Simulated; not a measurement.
**The 3-layer 1T-SnS2 (AA) between two gates**

How do the bands of the 3-layer 1T-SnS2 (AA) follow a displacement field between two gates?

Main program and level: unnamed code; plane-wave DFT, PBE-D3(BJ), built-in PAW (set soft_1); PAW set soft_1, in the first sound run; inputs show where later runs differ.

## (1) The starting structure

The cell holds 9 atoms: 6 S and 3 Sn. Its edges and angles: a = 3.700 Å, b = 3.700 Å, c = 53.846 Å, α = 90.0°, β = 90.0°, γ = 120.0°. Regions: layer 1: 1T-SnS2, 3 atoms (2 S and 1 Sn); layer 2: 1T-SnS2, 3 atoms (2 S and 1 Sn); layer 3: 1T-SnS2, 3 atoms (2 S and 1 Sn). Vacuum lies along c.

Structure file:

```cif
data_structure
_symmetry_space_group_name_H-M 'P 1'
_symmetry_Int_Tables_number 1
_cell_length_a 3.7000
_cell_length_b 3.7000
_cell_length_c 53.8455
_cell_angle_alpha 90.000
_cell_angle_beta 90.000
_cell_angle_gamma 120.000
_cell_volume 638.39
loop_
_atom_site_label
_atom_site_type_symbol
_atom_site_fract_x
_atom_site_fract_y
_atom_site_fract_z
_atom_site_occupancy
S1 S 0.66667 0.33333 0.39372 1
Sn2 Sn 0.00000 0.00000 0.41057 1
S3 S 0.33333 0.66667 0.42743 1
S4 S 0.66667 0.33333 0.48314 1
Sn5 Sn 0.00000 0.00000 0.50000 1
S6 S 0.33333 0.66667 0.51686 1
S7 S 0.66667 0.33333 0.57257 1
Sn8 Sn 0.00000 0.00000 0.58943 1
S9 S 0.33333 0.66667 0.60628 1
```

## (2) Relaxation

The starting cell is a guess, so the in-plane lattice and the atoms are relaxed first, with the slab cut off from its images along the normal.

File input.yaml:

```yaml
crystal:
  lattice:
    - [3.7, 0.0, 0.0]
    - [-1.85, 3.204293994, 0.0]
    - [0.0, 0.0, 53.84550053]
  atoms:
    - { symbol: S, position: [0.6666666667, 0.3333333333, 0.3937190627] }
    - { symbol: Sn, position: [0.0, 0.0, 0.4105743879] }
    - { symbol: S, position: [0.3333333333, 0.6666666667, 0.4274297131] }
    - { symbol: S, position: [0.6666666667, 0.3333333333, 0.4831446748] }
    - { symbol: Sn, position: [0.0, 0.0, 0.5] }
    - { symbol: S, position: [0.3333333333, 0.6666666667, 0.5168553252] }
    - { symbol: S, position: [0.6666666667, 0.3333333333, 0.5725702869] }
    - { symbol: Sn, position: [0.0, 0.0, 0.5894256121] }
    - { symbol: S, position: [0.3333333333, 0.6666666667, 0.6062809373] }
  periodic: [true, true, false]
kpoints:
  mp_grid: { grid: [12, 12, 1] }
hamiltonian:
  xc: pbe
  dispersion: d3bj
  pseudopotentials: { kind: paw, paw: { folder: soft_1 } }
scf:
  occupations: { method: fermi_dirac, width: 0.05 }
  convergence: { dr2_threshold: 1.0e-09 }
relax:
  f_tol: 0.004
  max_steps: 90
  cell: {}
output:
  write_potential: true
  write_density: true
  volumetric_format: npy
```

On the command line:

```
$ dft run input.yaml --threads 4 --pin off --max-ram 8192MiB --backend cpu --events-out ev --progress --plain --runs-dir out
```

Numbers of over 12 decimals in the logs are rounded to 6 here.

The program printed:

```text
Warning: relax.cell: scf.convergence.dr2_threshold = 1e-9 eV is looser than the 1.95690676886e-10 eV advised for a relaxation that steers and ends on the stress (1e-10 eV for each atom of the cell: 9, times the square of relax.cell.stress_2d_tol = 0.05 N/m over 21.4 Å (the atoms' height at the walk's start and 5 Å past either face), 2.331e-2 GPa, over a crystal's default 0.05). What an SCF threshold leaves in a stress goes as its square root, and in the free energy as the threshold itself, and one threshold admits the most on a small cell: [figures from the program's tests cut] Set scf.convergence.dr2_threshold to 1.95690676886e-10 eV or tighter. [rest of the remark cut]
Engine: dft, aarch64-unknown-linux-gnu
Pseudopotentials: kind: paw
Pseudopotential: S, paw, valence charge 6, recommended cutoff 420 eV (normal), soft_1/S.paw
Pseudopotential: Sn, paw, valence charge 14, recommended cutoff 420 eV (normal), soft_1/Sn.paw
Functional definition: PBE
  parameter kappa = 0.804
  parameter beta = 0.066725
  exchange = pbe_x(kappa = kappa, mu = beta*pi^2/3)
  correlation = pbe_c(beta = beta)
Crystal: 9 atoms, lattice volume = 638.386 Å³
Basis set: ecut = 420 eV, 12527 PW (Γ), exchange–correlation on 50×50×720 points (8 copies of the dense FFT grid, shifted against one another)
Bands: 48, of which v1, the nominal top of the filled ones, is band 39 counted from 1 (38 counted from 0)
Symmetry: 12 space group operations
Space group: P-3m1 (ITA 164), of the structure as read, at distance tolerance 8.6e-5 Å
k-points: 19 of 144
Non-local potential: S, projectors of the file, l = 0: 2, l = 1: 2, l = 2: 1
Non-local potential: Sn, projectors of the file, l = 0: 2, l = 1: 2, l = 2: 2, l = 3: 1
PAW form: soft (Blöchl's): semilocal exchange-correlation on the pseudo side does not see the compensation charge
PAW one-centre angular grid: S, 110 points (default); XC on 64 Gauss nodes
PAW one-centre angular grid: Sn, 590 points (default); XC on 64 Gauss nodes
Initial density: superposition of atomic densities (neutral atoms: chi_scale 0, normalization atom)
Initial wavefunctions: pseudopotential atomic-orbital guess
Functional: x = pbe(κ = 0.804, μ = 0.219515), c = pbe(β = 0.066725)
SCF iter   1: F=—  HF=-23483.115306 eV  |F-HF|=—  |Δ(HF+E_count)|=         —  Δρ=2.96e-2  dr2=7.40e0  ethr=3.10e-3  ⟨swp⟩=23.4  Hψ=8669  notcnv=0  defer=10
preconditioner: auto → Resta (q_TF=auto, 1.922 Å⁻¹)  ε∞=1.6  [insulator: Δε(μ)=1.948 eV  Ē_g=16.262 eV  σ=0.050 eV  W_gap=1.00  n_scr=32 (ndim 8)  ℏωp=13.0 eV  f_vac=0.715  D(μ)=0.00/eV (n_scr^D=0)  ε∞_Penn≈1.6  vacuum switching on, ρ_ref=1.9e-2 e/Å³]
SCF iter   2: F=—  HF=-23480.712764 eV  |F-HF|=—  |Δ(HF+E_count)|=    2.40e0  Δρ=1.07e-2  dr2=4.40e-1  ethr=3.10e-3  ⟨swp⟩=4.8  Hψ=2565  notcnv=0  defer=50
SCF iter   3: F=—  HF=-23480.690134 eV  |F-HF|=—  |Δ(HF+E_count)|=   2.26e-2  Δρ=3.96e-3  dr2=5.74e-2  ethr=5.64e-4  ⟨swp⟩=4.3  Hψ=1947  notcnv=0  defer=50
SCF iter   4: F=—  HF=-23480.707206 eV  |F-HF|=—  |Δ(HF+E_count)|=   1.71e-2  Δρ=1.21e-3  dr2=7.77e-2  ethr=7.36e-5  ⟨swp⟩=5.1  Hψ=2493  notcnv=0  defer=50
SCF iter   5: F=—  HF=-23480.694657 eV  |F-HF|=—  |Δ(HF+E_count)|=   1.25e-2  Δρ=3.37e-4  dr2=6.01e-4  ethr=7.36e-5  ⟨swp⟩=4.1  Hψ=1701  notcnv=0  defer=50
SCF iter   6: F=—  HF=-23480.695112 eV  |F-HF|=—  |Δ(HF+E_count)|=   4.56e-4  Δρ=1.90e-4  dr2=3.18e-4  ethr=7.71e-7  ⟨swp⟩=4.4  Hψ=2851  notcnv=0  defer=49
SCF iter   7: F=—  HF=-23480.695048 eV  |F-HF|=—  |Δ(HF+E_count)|=   6.45e-5  Δρ=7.46e-5  dr2=4.35e-5  ethr=4.07e-7  ⟨swp⟩=2.9  Hψ=1962  notcnv=0  defer=49
SCF iter   8: F=—  HF=-23480.695136 eV  |F-HF|=—  |Δ(HF+E_count)|=   8.82e-5  Δρ=2.51e-5  dr2=6.75e-6  ethr=5.57e-8  ⟨swp⟩=3.2  Hψ=2074  notcnv=0  defer=49
SCF iter   9: F=—  HF=-23480.695173 eV  |F-HF|=—  |Δ(HF+E_count)|=   3.63e-5  Δρ=7.43e-6  dr2=6.64e-7  ethr=8.66e-9  ⟨swp⟩=3.7  Hψ=2418  notcnv=0  defer=49
SCF iter  10: F=—  HF=-23480.695172 eV  |F-HF|=—  |Δ(HF+E_count)|=   1.11e-7  Δρ=1.40e-6  dr2=2.02e-8  ethr=8.51e-10  ⟨swp⟩=3.3  Hψ=1981  notcnv=0  defer=49
SCF iter  11: F=—  HF=-23480.695172 eV  |F-HF|=—  |Δ(HF+E_count)|=   3.41e-9  Δρ=3.82e-7  dr2=1.32e-9  ethr=2.60e-11  ⟨swp⟩=3.7  Hψ=2235  notcnv=0  defer=49
SCF iter  12: F=-23480.695172 eV  HF=-23480.695172 eV  |F-HF|=9.46e-11  |Δ(HF+E_count)|=  3.27e-11  Δρ=1.12e-7  dr2=6.59e-11  ethr=1.28e-12  ⟨swp⟩=13.7  Hψ=8508  notcnv=0
SCF 1 converged in 12 iterations: F = -23480.695172 eV  dr2 = 6.59e-11
  greatest PAW one-centre occupation: 0.994 electrons in one spin orbital (limit 2), on the Sn atom at site 4 (counted from 0), in its partial waves of l = 2
relax step   1: F+E_penalty+E_count = -23480.69517242 eV  Δ(F+E_penalty+E_count) = +0.000e0 eV  max|allowed force component| = 6.116e0 eV/Å  Δτ_max = 0.0000 Å  P = +73.917 N/m  Ω = 638.386 Å³  fix = [c, alpha, beta]  reactions: c +0.000 N/m  (12 SCF iters, accepted)
Crystal: 9 atoms, lattice volume = 667.039 Å³
Basis set: ecut = 420 eV, 13067 PW (Γ), exchange–correlation on 50×50×720 points (8 copies of the dense FFT grid, shifted against one another)
Initial density: handed on by an earlier stage of this run
Initial wavefunctions: those handed on with the density
iter 1 solved again at ethr=6.96e-4 eV; its pass at ethr=3.10e-3 eV (dr2=5.43e-1 eV) is discarded
SCF iter   1: F=—  HF=-23487.744984 eV  |F-HF|=—  |Δ(HF+E_count)|=         —  Δρ=7.23e-3  dr2=5.42e-1  ethr=6.96e-4  ⟨swp⟩=3.7  Hψ=7774  notcnv=0  defer=2
preconditioner: auto → Resta (q_TF=auto, 1.908 Å⁻¹)  ε∞=1.6  [insulator: Δε(μ)=0.785 eV  Ē_g=15.921 eV  σ=0.050 eV  W_gap=1.00  n_scr=32 (ndim 8)  ℏωp=12.7 eV  f_vac=0.714  D(μ)=0.00/eV (n_scr^D=0)  ε∞_Penn≈1.6  vacuum switching on, ρ_ref=1.8e-2 e/Å³]
SCF iter   2: F=—  HF=-23487.608591 eV  |F-HF|=—  |Δ(HF+E_count)|=   1.36e-1  Δρ=3.05e-3  dr2=3.46e-2  ethr=6.94e-4  ⟨swp⟩=5.9  Hψ=1976  notcnv=0  defer=7
SCF iter   3: F=—  HF=-23487.613991 eV  |F-HF|=—  |Δ(HF+E_count)|=   5.40e-3  Δρ=1.51e-3  dr2=2.54e-2  ethr=4.43e-5  ⟨swp⟩=4.4  Hψ=2362  notcnv=0  defer=35
SCF iter   4: F=—  HF=-23487.613224 eV  |F-HF|=—  |Δ(HF+E_count)|=   7.67e-4  Δρ=8.83e-4  dr2=1.33e-2  ethr=3.26e-5  ⟨swp⟩=3.6  Hψ=1493  notcnv=0  defer=55
SCF iter   5: F=—  HF=-23487.611995 eV  |F-HF|=—  |Δ(HF+E_count)|=   1.23e-3  Δρ=3.07e-4  dr2=1.50e-3  ethr=1.71e-5  ⟨swp⟩=2.7  Hψ=1204  notcnv=0  defer=54
SCF iter   6: F=—  HF=-23487.611911 eV  |F-HF|=—  |Δ(HF+E_count)|=   8.41e-5  Δρ=7.32e-5  dr2=5.24e-5  ethr=1.92e-6  ⟨swp⟩=3.2  Hψ=1449  notcnv=0  defer=52
[...]
relax step   6: F+E_penalty+E_count = -23491.03005164 eV  Δ(F+E_penalty+E_count) = -1.307e-1 eV  max|allowed force component| = 1.230e-1 eV/Å  Δτ_max = 0.1949 Å  P = -0.479 N/m  Ω = 642.957 Å³  energy of the carried Pulay correction = -1.769e-4 eV  fix = [c, alpha, beta]  reactions: c -0.000 N/m  (11 SCF iters, accepted)
relax step   7: F+E_penalty+E_count = -23491.12120033 eV  Δ(F+E_penalty+E_count) = -9.115e-2 eV  max|allowed force component| = 8.184e-2 eV/Å  Δτ_max = 0.1954 Å  P = -0.159 N/m  Ω = 635.268 Å³  energy of the carried Pulay correction = +1.214e-4 eV  fix = [c, alpha, beta]  reactions: c -0.000 N/m  (10 SCF iters, accepted)
relax step   8: F+E_penalty+E_count = -23491.17081939 eV  Δ(F+E_penalty+E_count) = -4.962e-2 eV  max|allowed force component| = 3.314e-2 eV/Å  Δτ_max = 0.1958 Å  P = +0.328 N/m  Ω = 628.824 Å³  energy of the carried Pulay correction = +3.743e-4 eV  fix = [c, alpha, beta]  reactions: c +0.000 N/m  (11 SCF iters, accepted)
relax step   9: F+E_penalty+E_count = -23491.18521638 eV  Δ(F+E_penalty+E_count) = -1.440e-2 eV  max|allowed force component| = 1.400e-2 eV/Å  Δτ_max = 0.1464 Å  P = +0.449 N/m  Ω = 626.228 Å³  energy of the carried Pulay correction = +4.768e-4 eV  fix = [c, alpha, beta]  reactions: c +0.000 N/m  (11 SCF iters, accepted)
relax step  10: F+E_penalty+E_count = -23491.18528827 eV  Δ(F+E_penalty+E_count) = -7.190e-5 eV  max|allowed force component| = 6.321e-2 eV/Å  Δτ_max = 0.0480 Å  P = -0.096 N/m  Ω = 629.323 Å³  energy of the carried Pulay correction = +3.546e-4 eV  fix = [c, alpha, beta]  reactions: c -0.000 N/m  (9 SCF iters, accepted)
relax step  11: F+E_penalty+E_count = -23491.18675253 eV  Δ(F+E_penalty+E_count) = -1.464e-3 eV  max|allowed force component| = 1.845e-3 eV/Å  Δτ_max = 0.0147 Å  P = -0.009 N/m  Ω = 627.522 Å³  energy of the carried Pulay correction = +4.256e-4 eV  fix = [c, alpha, beta]  reactions: c -0.000 N/m  (9 SCF iters, accepted)
relax step  12: F+E_penalty+E_count = -23491.18677695 eV  Δ(F+E_penalty+E_count) = -2.442e-5 eV  max|allowed force component| = 5.189e-4 eV/Å  Δτ_max = 0.0072 Å  P = -0.001 N/m  Ω = 627.378 Å³  energy of the carried Pulay correction = +4.313e-4 eV  fix = [c, alpha, beta]  reactions: c -0.000 N/m  (8 SCF iters, accepted)
Initial wavefunctions: pseudopotential atomic-orbital guess (no wavefunctions were taken with the density)
iter 1 solved again at ethr=4.42e-7 eV; its pass at ethr=3.10e-3 eV (dr2=3.45e-4 eV) is discarded
SCF iter   1: F=—  HF=-23491.186381 eV  |F-HF|=—  |Δ(HF+E_count)|=         —  Δρ=6.45e-6  dr2=5.97e-8  ethr=4.42e-7  ⟨swp⟩=6.4  Hψ=11373  notcnv=0
eigensolver tolerance schedule: the retry pair's looser diagonalisation over-reported the residual by 5777.98 of it (diagonalisation noise at 4.69 of the residual, at the tolerance the schedule requests for it); recorded, not acted on — ethr = c·dr2/N_el stays at c = 1.0e-1
SCF iter   2: F=—  HF=-23491.186509 eV  |F-HF|=—  |Δ(HF+E_count)|=   1.28e-4  Δρ=3.53e-6  dr2=3.51e-8  ethr=7.65e-11  ⟨swp⟩=5.7  Hψ=3468  notcnv=0
SCF iter   3: F=—  HF=-23491.186509 eV  |F-HF|=—  |Δ(HF+E_count)|=   2.19e-8  Δρ=1.60e-6  dr2=1.74e-8  ethr=4.50e-11  ⟨swp⟩=3.2  Hψ=1998  notcnv=0
SCF iter   4: F=—  HF=-23491.186509 eV  |F-HF|=—  |Δ(HF+E_count)|=   8.18e-9  Δρ=8.40e-7  dr2=2.94e-8  ethr=2.23e-11  ⟨swp⟩=3.0  Hψ=1439  notcnv=0
SCF iter   5: F=-23491.186509 eV  HF=-23491.186509 eV  |F-HF|=1.13e-10  |Δ(HF+E_count)|=   2.57e-9  Δρ=3.45e-7  dr2=4.78e-10  ethr=1.28e-12  ⟨swp⟩=19.1  Hψ=9111  notcnv=0
SCF 13 converged in 5 iterations: F = -23491.186509 eV  dr2 = 4.78e-10
relax step  13: F+E_penalty+E_count = -23491.18650920 eV  Δ(F+E_penalty+E_count) = +2.678e-4 eV  max|allowed force component| = 5.189e-4 eV/Å  Δτ_max = 0.0000 Å  P = -0.014 N/m  Ω = 627.378 Å³  fix = [c, alpha, beta]  reactions: c -0.000 N/m  stress off target by 1.42e-2 N/m on what of the cell is left free  SCF on the basis re-selected at this cell (its energy is not comparable with the rows above)  (5 SCF iters)
basis re-selected at this cell: Δ(F+E_penalty+E_count) = +2.678e-4 eV, ΔP = -0.013 N/m vs the last step (what re-selecting the basis moved, of the pressure what is left beyond the Pulay correction that the steps carried, after the strain that the cell walked since its last selection, with what the two solves' SCF thresholds leave and, on support functions, any second-order correction that the steps lacked; it is no m [...]
SCF converged after 5 iterations
Free energy (F): -23491.186509 eV
Harris-Foulkes:  -23491.186509 eV  (|F-HF|=1.13e-10)
Internal energy: -23491.186509 eV  (E = F + TS)
E sigma→0 (E₀):  -23491.186509 eV
Entropy (-TS):   -0.000000 eV (-0.000 meV/atom)
Fermi energy:    -5.911697 eV
--- Per-component energies (eV) ---
  E_band       = -1378.572370
  E_kinetic    = 1136.923360
  E_local      = -375162.013642  (includes V_loc(G=0)·N_el)
  E_nonlocal   = 643.227543
  E_hartree    = 186887.512383
  E_xc         = -907.031561
  E_vxc        = -732.324196  (∫ρ·V_xc dr)
  E_paw        = -16767.307981  (= ΣΔE_a)
  E_vpaw       = -1039.408801  (= ΣTr[D̂ρ^β])
  E_aug_tail   = 0.000883  (compensation charges beyond the density's cutoff)
  E_ewald      = 180680.150450
  E_disp       = -2.647945  (pairwise vdW)
  E_smearing   = -0.000000  (= −TS)
  E_closure    = -0.000000  (closes the sum)
  Σ components = -23491.186509   (vs F -23491.186509, Δ=0.00e0)
--- Forces (eV/Å), atoms counted from 1 ---
  atom   1  S     -0.00000000    -0.00000000    -0.00024952
  atom   2  Sn    -0.00000000    -0.00000000     0.00021265
  atom   3  S      0.00000000     0.00000000    -0.00011661
  atom   4  S     -0.00000000    -0.00000000     0.00051885
  atom   5  Sn    -0.00000000     0.00000000     0.00000000
  atom   6  S      0.00000000     0.00000000    -0.00051885
  atom   7  S     -0.00000000    -0.00000000     0.00011661
  atom   8  Sn     0.00000000     0.00000000    -0.00021265
  atom   9  S      0.00000000     0.00000000     0.00024952
  max |Σ_I F_I| component: 3.70e-17 eV/Å
--- 2D stress c σ (N/m, compression-positive) ---
       -0.014225      -0.000000      -0.000000
       -0.000000      -0.014225      -0.000000
       -0.000000      -0.000000      -0.000000
  P = ½ c Tr σ = -0.0142 N/m
--- Band table (eV; the first three rows and the last of 19) ---
  k-point 0: bands = [... 35 lower, -6.8867, -6.8760, -6.8473, -6.8473, -4.6426, -4.1923, -3.7472, -2.9765, ... 5 higher]
  k-point 1: bands = [... 35 lower, -6.9023, -6.8187, -6.7801, -6.7702, -4.2370, -3.9592, -3.6944, -2.5868, ... 5 higher]
  k-point 2: bands = [... 35 lower, -6.9084, -6.8009, -6.7556, -6.7285, -3.9843, -3.8432, -3.7072, -2.1682, ... 5 higher]
  k-point 18: bands = [... 35 lower, -7.4382, -7.4382, -7.0451, -7.0451, -4.5432, -4.1478, -3.7582, -1.1201, ... 5 higher]
  the weakly bound empty levels are not read free of the cell's end (no_gap_told)
--- Relaxed structure (12 steps of the walk, 12 accepted, 1 SCFs on fresh bases) ---
  F+E_penalty+E_count = -23491.18650920 eV   max|allowed force component| = 5.189e-4 eV/Å   (the final SCF, on the basis selected at the relaxed cell)
  cell:  # Å, volume = 627.3778 Å³
    - [3.667960, 0, 0]
    - [-1.833980, 3.176546, 0]
    - [0, 0, 53.84550053]
  atoms:
    - { symbol: S, position: [0.666667, 0.333333, 0.364500] }
    - { symbol: Sn, position: [-1.9974651783727966e-17, 0, 0.392030] }
    - { symbol: S, position: [0.333333, 0.666667, 0.419515] }
    - { symbol: S, position: [0.666667, 0.333333, 0.472531] }
    - { symbol: Sn, position: [0, 0, 0.500000] }
    - { symbol: S, position: [0.333333, 0.666667, 0.527469] }
    - { symbol: S, position: [0.666667, 0.333333, 0.580485] }
    - { symbol: Sn, position: [1.9974651783727963e-17, 0, 0.607970] }
    - { symbol: S, position: [0.333333, 0.666667, 0.635500] }
```

It took 2.7 min on 4 threads of Arm Neoverse V1, shared host; peak memory 1.3 GiB.

The steps of the relaxation:

| step | energy less that of the first step (eV) | largest force component (eV/Å) | volume (Å³) |
| --- | --- | --- | --- |
| 1 | 0.0000 | 6.1162 | 638.39 |
| 2 | -6.9167 | 3.3136 | 667.04 |
| 3 | -9.4271 | 1.5539 | 664.14 |
| 4 | -10.0160 | 0.3524 | 654.84 |
| 5 | -10.2042 | 0.2135 | 650.27 |
| 6 | -10.3349 | 0.1230 | 642.96 |
| 7 | -10.4260 | 0.0818 | 635.27 |
| 8 | -10.4756 | 0.0331 | 628.82 |
| 9 | -10.4900 | 0.0140 | 626.23 |
| 10 | -10.4901 | 0.0632 | 629.32 |
| 11 | -10.4916 | 0.0018 | 627.52 |
| 12 | -10.4916 | 0.0005 | 627.38 |
| 13* | -10.4913 | 0.0005 | 627.38 |

Relaxation steps marked * repeat the geometry before them on a plane-wave basis chosen anew for their cell, so energy and pressure can jump there.

Forces are held to the 12 operations that the run works with; a distortion that breaks them can't arise in this run.

```csv
cell as run,before,after,change
a (Å),3.700,3.668,-0.9 %
b (Å),3.700,3.668,-0.9 %
```

The atoms that moved most (Å, along periodic axes as changes of fractional coordinates times the final cell, across vacuum about the mean position):

```
atom     dx     dy      dz  length
  S9  0.000  0.000   1.573   1.573
  S1  0.000  0.000  -1.573   1.573
 Sn8  0.000  0.000   0.999   0.999
 Sn2  0.000  0.000  -0.999   0.999
  S6  0.000  0.000   0.572   0.572
  S4  0.000  0.000  -0.572   0.572
  S7  0.000  0.000   0.426   0.426
  S3  0.000  0.000  -0.426   0.426
```

The lattice constant a goes from 3.700 to 3.668 Å.

(Part 1 of 3 ends here.)

[Logs are printed without paths, hosts, clocks, repeated set-up lines and the standing remarks that a program may print on its own settings, such as how far it seeks lower states.]

[Hosts, paths, dates, database ids (printed as entryN), source tags and the programs' standing remarks are cut or masked in the printed files.]

[Maps of the electrostatic potential energy from the program leave out the sawtooth potential of an applied field or a dipole correction, so their vacuum need not be flat; planar profiles and work functions include it.]
